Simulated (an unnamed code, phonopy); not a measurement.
# B2Pd (hypothetical): highest at Gamma without the LO-TO term against volume, fitted and tested on a withheld row

System: B2Pd (hypothetical), 2 B and 1 Pd in the cell, space group Fm-3m. From the study “B2Pd (hypothetical, Fm-3m): phonons against volume”.

Method: DFT PBE, scalar-relativistic, plane waves, PAW (unnamed code). Settings shared by all rows: cutoff 420 eV. Imaginary modes appear at V/V0 = 0.97, 0.985, 1, 1.015, 1.03 and 1.05, so too few stable volumes remain for a free-energy fit. In a metal soft modes also hang on the k-mesh and the smearing, which were not converged here.

Results; the value marked ? is withheld:

```tsv
volume (Å³/atom)	highest at Gamma without the LO-TO term (cm⁻¹)
10.383	394.40
10.543	379.65
10.704	365.10
10.864	?
11.025	336.45
11.239	317.57
```

**Question.** Choose a law, fit it, and give the withheld highest at Gamma without the LO-TO term (volume = 10.864 Å³/atom).

**Law.** A mode with a constant Grüneisen parameter γ obeys ln ω = const − γ ln V, a straight line in u = ln(V/10.864). In symbols, ln ω = c0 + c1 u, with highest at Gamma without the LO-TO term in cm⁻¹.

**Fit.** Least squares on 5 rows: the means are -0.0082936 for u and 5.87918 for ln ω; the sums about the means are Sxx = 0.00419447 and Sxy = -0.0114746. So c1 = Sxy/Sxx = -2.7357 and c0 = 5.87918 − c1 × (-0.0082936) = 5.8565.

```tsv
volume (Å³/atom)	u	ln ω	computed	fit	computed − fit
10.383	-0.045285	5.9774	394.40	395.593	-1.193
10.543	-0.029992	5.9392	379.65	379.384	0.266
10.704	-0.014837	5.9002	365.10	363.977	1.123
11.025	0.014711	5.8184	336.45	335.712	0.738
11.239	0.033935	5.7607	317.57	318.513	-0.943
```

The slope gives γ = −c1 = 2.74: the frequency falls as the cell expands.

**Prediction.** At volume = 10.864 Å³/atom, u = 0, the fit gives ln ω = 5.8565, so the law predicts 349.499 cm⁻¹. The computed value is 350.72 cm⁻¹, 1.221 above the prediction (0.3 % of it). The row lies between fitted rows, so this is an interpolation.

Measured cost of this study's runs, whether or not they are used above (unnamed code, PBE, B2Pd, 3 atoms, cutoff 420 eV), all on 4 threads of Arm Neoverse V2, shared host:

| run | k-mesh | q-mesh | runs | wall time |
| --- | --- | --- | --- | --- |
| SCF | 6×6×6 | – | 1 | 0.82 s |
| cell relaxation | 6×6×6 | – | 1 | 0.82 s |
| cell relaxation | 14×14×14 | – | 1 | 2.8 s |
| cell relaxation | 16×16×16 | – | 1 | 2.9 s |
| DFPT phonons | 16×16×16 | 4×4×4 | 6 | 6.4 to 7.9 min each |
| SCF | 16×16×16 | – | 5 | 0.88 to 1.7 s each |

[Logs are printed without paths, hosts, clocks, repeated set-up lines and the standing remarks that a program may print on its own settings, such as how far it seeks lower states.]

[Hosts, paths, dates, database ids (printed as entryN), source tags and the programs' standing remarks are cut or masked in the printed files.]

[A step with changed settings may run another functional than the one named; its input shows which.]
